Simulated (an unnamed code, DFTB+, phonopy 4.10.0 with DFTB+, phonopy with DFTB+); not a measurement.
# LiY (Pm-3m): a ladder of cost for phonons, part 2 of 2

What does a cheap method lose on the vibrations of LiY (Pm-3m)?

unnamed code; DFT PBEsol, scalar-relativistic, plane waves, PAW (first level; the others are named where they enter).

So far, highest frequency (cm⁻¹): step 8 (force constants by phonopy, DFTB+ GFN1-xTB) 209.

The structure was built from a prototype and need not be the compound's stable phase.

## 12. Force constants by phonopy, DFTB+ GFN1-xTB (own cell)

phonons.py

```python
import numpy as np
import phonopy

ph = phonopy.load('phonopy_disp.yaml', produce_fc=False, is_nac=False)
f = np.load('forces.npy')
ph.forces = f - f.mean(axis=1, keepdims=True)
ph.produce_force_constants()
ph.symmetrize_force_constants()
ph.run_mesh([3, 3, 3], is_gamma_center=True)
m = ph.get_mesh_dict()
for q, w, x in zip(m['qpoints'], m['weights'], m['frequencies']):
    print('q', np.round(q, 4), 'weight', w, 'THz', np.round(x, 3))
ph.run_mesh([15, 15, 15], is_gamma_center=True)
ph.run_thermal_properties(temperatures=[100, 300], cutoff_frequency=0.05)
for t, F, S, C in zip(*ph.thermal_properties.thermal_properties):
    print(f'T {t:.0f} K  F {F:.3f} kJ/mol  S {S:.3f} J/K/mol  Cv {C:.3f} J/K/mol')
```

The run is started by

```
> python phonons.py
```

Numbers from this step:

```yaml
share_of_modes_beyond_3i_cm_minus1_on_the_dense_interpolated_mesh: 0.5437
lowest_frequency_on_the_path: -104.6 cm⁻¹
highest_optical_zone_centre_mode_no_lo_to_term: -81.64 cm⁻¹
lowest_optical_zone_centre_mode: -81.64 cm⁻¹
lowest_mode_on_the_q_mesh_acoustic_ones_at_the_zone_centre_apart: -89.26 cm⁻¹
```

No LO-TO term; unit eigenvectors of the mass-weighted matrix. The modes at Γ (shares of kinetic energy by element, %) (negative means imaginary):

```
mode  frequency (cm⁻¹)  symmetry  Y %  Li %
   1             -81.6       T1u    7    93
   2             -81.6       T1u    7    93
   3             -81.6       T1u    7    93
   4               0.0       T1u   93     7
   5               0.0       T1u   93     7
   6               0.0       T1u   93     7
```

Displacements in mode 3 (-81.6 cm⁻¹), the largest set to 1:
```
Y1   0.00  0.00 -0.08
Li2  0.00  0.00  1.00
```

Frequencies (cm⁻¹) at each irreducible wavevector; negative means imaginary. Frequencies by wavevector:

```
       q (fractions)  star  mode 1  mode 2  mode 3  mode 4  mode 5  mode 6
               0 0 0     1  -81.64  -81.64  -81.64       0       0       0
          0.3333 0 0     6  -74.48  -74.48  -43.36   25.63   25.63   335.4
     0.3333 0.3333 0    12  -83.06  -53.63  -30.52   36.29   97.89   245.2
0.3333 0.3333 0.3333     8  -89.26  -89.26  -61.22   13.25   13.25   174.1
```

Phonopy, no LO-TO term. The phonon branches at the labelled points (cm⁻¹):

```
    point  branch 1  branch 2  branch 3  branch 4  branch 5  branch 6
        Γ       -82       -82       -82         0         0         0
  halfway       -77       -77       -41        20        20       270
        X       -72       -72       -45        31        31       390
  halfway       -98       -43       -36        36        93       284
        M      -105      -105        41        51       128       128
  halfway       -62       -60       -29        30        59       271
        Γ       -82       -82       -82         0         0         0
  halfway       -69       -69       -20       -16       -16       250
        R       -96       -96       -96       -51       -51       -51
  halfway       -91       -90       -42       -39       109       204
        X       -72       -72       -45        31        31       390
jump to R       -96       -96       -96       -51       -51       -51
  halfway      -104      -104       -58       -21        87        87
        M      -105      -105        41        51       128       128
```

The phonon density of states has structure finer than the step of the table below, so its rows give means over 20 cm⁻¹, whole bins alone (the curve runs from -113 to 408 cm⁻¹). Peaks (cm⁻¹: height): Li -70.8: 0.0409, 106.4: 0.0115, 263.8: 0.0111; Y -80.6: 0.0200, -54.4: 0.0188, -34.7: 0.0359, 30.9: 0.0361.

Phonopy on the run's constants, 13x13x13 mesh, Gaussian sigma 3.7 cm-1. Phonon density of states against wavenumber; means over each step; values in 1/cm⁻¹/cell:

```csv
wavenumber (cm⁻¹),Li,Y
-100,0.0123,0.0138
-80,0.0287,0.0179
-60,0.0215,0.0143
-40,0.00749,0.0254
-20,0.00285,0.0161
0,0.00110,0.00333
20,0.00280,0.0272
40,0.00417,0.0165
60,0.00514,0.00338
80,0.00707,0.00393
100,0.00922,0.00423
120,0.00430,0.00187
140,0.00243,6.2e-4
160,0.00175,2.7e-4
180,0.00387,3.7e-4
200,0.00271,1.9e-4
220,0.00358,1.5e-4
240,0.00495,1.7e-4
260,0.00833,1.6e-4
280,0.00459,7.2e-5
300,0.00436,3.8e-5
320,0.00236,1.1e-5
340,0.00227,8.8e-6
360,0.00128,0
380,7.2e-4,0
```

The thermal lines of the log leave the imaginary modes out and are not taken as results.

The top of the spectrum, reached at another wavevector, goes from 345 cm⁻¹ in the first level to 390 cm⁻¹, in a cell 88.5 % larger. An imaginary mode of 89i cm⁻¹ appears.

## 13. The two compared: unnamed-code PBEsol and DFTB+ GFN1-xTB (own cell)

Modes are paired by rank here, not by symmetry.

Worked out from the results:

| Property | Result |
| --- | --- |
| root-mean-square difference | 234.8 cm⁻¹ |
| largest difference | 413.6 cm⁻¹ |
| root-mean-square difference on the path | 204.8 cm⁻¹ |
| largest difference on the path | 352.6 cm⁻¹ |

The 12 of 21 modes that differ most. Frequencies side by side:

```
q (reciprocal lattice)  mode  unnamed PBEsol (cm⁻¹)  DFTB+ GFN1-xTB (own cell) (cm⁻¹)
                 0 0 0     4                   332                            -81.64
                 0 0 0     5                   332                            -81.64
                 0 0 0     6                   332                            -81.64
            0 0 0.3333     4                 296.3                             25.63
            0 0 0.3333     5                   326                             25.63
       0 0.3333 0.3333     4                 285.1                             36.29
       0 0.3333 0.3333     5                 292.6                             97.89
  0.3333 0.3333 0.3333     1                 85.98                            -89.26
  0.3333 0.3333 0.3333     2                 107.1                            -89.26
  0.3333 0.3333 0.3333     3                 107.1                            -61.22
  0.3333 0.3333 0.3333     4                 283.9                             13.25
  0.3333 0.3333 0.3333     5                 283.9                             13.25
```

Lines: unnamed-code PBEsol. The phonon branches at the labelled points (cm⁻¹):

```
  point  branch 1  branch 2  branch 3  branch 4  branch 5  branch 6
      Γ         0         0         0       332       332       332
halfway        59        59        78       308       328       328
      X        84        84       101       285       324       324
halfway        73        77        88       280       299       334
      M        60        66        66       274       274       345
halfway        54        68       100       299       307       331
      Γ         0         0         0       332       332       332
halfway        86        86        86       298       298       314
      R       128       128       128       268       268       268
halfway        65        98       108       275       298       310
      X        84        84       101       285       324       324
      R       128       128       128       268       268       268
halfway       100       101       101       271       271       309
      M        60        66        66       274       274       345
```

The same for DFTB+ GFN1-xTB (own cell):

```
point  branch 1  branch 2  branch 3  branch 4  branch 5  branch 6
    Γ       -82       -82       -82         0         0         0
    X       -72       -72       -45        31        31       390
    M      -105      -105        41        51       128       128
    Γ       -82       -82       -82         0         0         0
    R       -96       -96       -96       -51       -51       -51
    X       -72       -72       -45        31        31       390
    R       -96       -96       -96       -51       -51       -51
    M      -105      -105        41        51       128       128
```

Differences on the mesh leave out the acoustic modes at Γ and count each listed wavevector once.

The largest difference on the solved modes is 413.6 cm⁻¹, 120 % of the first level's highest frequency, between 332 and 82i cm⁻¹ as paired by rank.

## 14. Relaxing the cell, DFTB+ GFN2-xTB

A level has its own equilibrium cell, which is sought here; levels that aren't relaxed below take the first one's cell. Extended tight binding keeps a minimal basis and fitted matrix elements, to save cost against DFT; its parameters were fitted to molecules.

This step: GFN2-xTB tight binding, periodic (DFTB+ 25.1).

relax.py

```python
import os
import numpy as np
from ase.io import read, write
from ase.units import Rydberg
from ase.calculators.dftb import Dftb
from ase.constraints import FixSymmetry
from ase.optimize import BFGS
from ase.filters import FrechetCellFilter

def calculator(label):
    return Dftb(label=label, directory=label, kpts={'size': (12, 12, 12), 'gamma': True}, Hamiltonian_='xTB', Hamiltonian_Method='GFN2-xTB', Hamiltonian_SCCTolerance=1e-8, Hamiltonian_MaxSCCIterations=200, Hamiltonian_Filling='Fermi { Temperature [K] = 1160 }', Hamiltonian_Mixer='Broyden { MixingParameter = 0.1 }')

atoms = read('POSCAR')
atoms.set_constraint(FixSymmetry(atoms))
atoms.calc = calculator('relax')
opt = BFGS(FrechetCellFilter(atoms), trajectory='relax.traj')
if not opt.run(fmax=0.002, steps=60):
    raise RuntimeError('relaxation not converged')
print('cell', atoms.cell.cellpar().round(4), 'volume per atom', round(atoms.get_volume() / len(atoms), 4))
atoms.set_constraint()
if not os.environ.get('OMPI_COMM_WORLD_RANK', '0').strip('0'):
    write('POSCAR_relaxed', atoms, format='vasp', direct=True, parallel=False)
```

POSCAR

```
Y  Li
 1.0000000000000000
     3.6816344494720767   -0.0000000000000000    0.0000000000000000
    -0.0000000000000000    3.6816344494720767    0.0000000000000000
     0.0000000000000000    0.0000000000000000    3.6816344494720767
 Y   Li 
   1   1
Direct
  0.5000000000000000  0.5000000000000000  0.5000000000000000
  0.0000000000000000  0.0000000000000000 -0.0000000000000000
```

The run is started by

```
> OMP_NUM_THREADS=2 python relax.py
```

The run was cut off at its time limit.

The time allotted to this level ran out, so this level gives no phonons.

## 15. Forces on displaced supercells: too few charge iterations

One setting is spoiled on purpose, to see what the program and the frequencies make of it.

This step: GFN1-xTB tight binding, periodic (DFTB+ 25.1).

forces.py

```python
import os
import numpy as np
from ase.io import read, write
from ase.units import Rydberg
from ase.calculators.dftb import Dftb
from glob import glob

def calculator(label):
    return Dftb(label=label, directory=label, kpts={'size': (4, 4, 4), 'gamma': True}, Hamiltonian_='xTB', Hamiltonian_Method='GFN1-xTB', Hamiltonian_SCCTolerance=1e-8, Hamiltonian_MaxSCCIterations=5, Hamiltonian_Filling='Fermi { Temperature [K] = 1160 }', Hamiltonian_Mixer='Broyden { MixingParameter = 0.1 }')

forces = []
for name in sorted(glob('POSCAR-*')):
    atoms = read(name, format='vasp')
    atoms.calc = calculator(name.replace('POSCAR', 'disp'))
    forces.append(atoms.get_forces())
    print(name, 'energy', round(atoms.get_potential_energy(), 6), 'eV  largest force', round(float(abs(forces[-1]).max()), 5), 'eV/A', flush=True)
np.save('forces.npy', np.array(forces))
```

POSCAR is that of step 14.

displace.py

```python
import phonopy
from phonopy.interface.calculator import read_crystal_structure, write_supercells_with_displacements
cell, info = read_crystal_structure('POSCAR', interface_mode='vasp')
ph = phonopy.Phonopy(cell, supercell_matrix=[3, 3, 3], primitive_matrix='P')
ph.generate_displacements(distance=0.01)
write_supercells_with_displacements('vasp', ph.supercell, ph.supercells_with_displacements)
ph.save('phonopy_disp.yaml')
print(len(ph.supercells_with_displacements), 'displaced supercells of', len(ph.supercell), 'atoms')
```

The run is started by

```
> python displace.py
> OMP_NUM_THREADS=2 python forces.py
```

The run ended with an error: “ase.calculators.calculator.CalculationFailed”.

The fault: too few charge iterations.

## 16. The ladder

Results are set side by side.

No LO-TO term in any row. Ladder, by row:

```csv
level,volume (Å³/atom),highest (cm⁻¹),mean of the real modes (cm⁻¹),"deepest imaginary point, path included (cm⁻¹; 0: none)",zero-point energy (eV/cell),CPU time (s)
unnamed-code PBEsol,24.95,344.8,192.5,0,0.07158,171.2
DFTB+ GFN1-xTB,24.95,209.3,142.2,-76.7,–,–
DFTB+ GFN1-xTB (own cell),47.03,389.5,118.1,-104.6,–,–
```

The highest mode spans 209.3 to 389.5 cm⁻¹ over the rows.

## 17. Outcome

```yaml
space_group_after_relaxation: Pm-3m
volume_per_atom: 25.0 Å³
highest_optical_zone_centre_mode_no_lo_to_term_first_level: 332.0 cm⁻¹
lowest_mode_on_the_q_mesh_acoustic_ones_at_the_zone_centre_apart_first_level: 64.4 cm⁻¹
zero_point_energy_per_atom_first_level: 35.8 meV
heat_capacity_at_300_k_first_level: 22.8 J/(mol atoms K)
highest_frequency_dft_pbesol: 344.8 cm⁻¹
highest_frequency_dftb_gfn1_xtb: 209.3 cm⁻¹
highest_frequency_dftb_gfn1_xtb_own_cell: 389.5 cm⁻¹
```

**Reading.** In the first level's cell, DFTB+ GFN1-xTB misses unnamed-code PBEsol by 37 % of its highest frequency (root mean square). Each in its own relaxed cell, DFTB+ GFN1-xTB misses unnamed-code PBEsol by 68 % of its highest frequency (root mean square). With unnamed-code PBEsol, LiY is stable on the wavevectors solved, and its spectrum reaches 345 cm⁻¹. Imaginary modes count as negative numbers here; near zero a small change of the force constants moves a frequency far, so these shares overstate differences in soft modes and another measure could rank the levels otherwise. Where modes are paired by rank, a crossing of modes can hide larger changes than these shares show. No phonons were obtained from DFTB+ GFN2-xTB. On stability, DFTB+ GFN1-xTB and DFTB+ GFN1-xTB (own cell) disagree with the reference. Fitted and semiempirical models are trusted only near the systems that they were fitted to. These are harmonic frequencies at zero temperature: anharmonic shifts and linewidths and thermal expansion are left out. In a metal the frequencies hang on the k mesh and the smearing, most of all near Kohn anomalies. The structure is a hypothetical one, built on a prototype.

[Host names and launcher messages were left out of these logs when they were recorded.]

[Logs are printed without paths, hosts, clocks, repeated set-up lines and the standing remarks that a program may print on its own settings, such as how far it seeks lower states.]

[Hosts, paths, dates, database ids (printed as entryN), source tags and the programs' standing remarks are cut or masked in the printed files.]
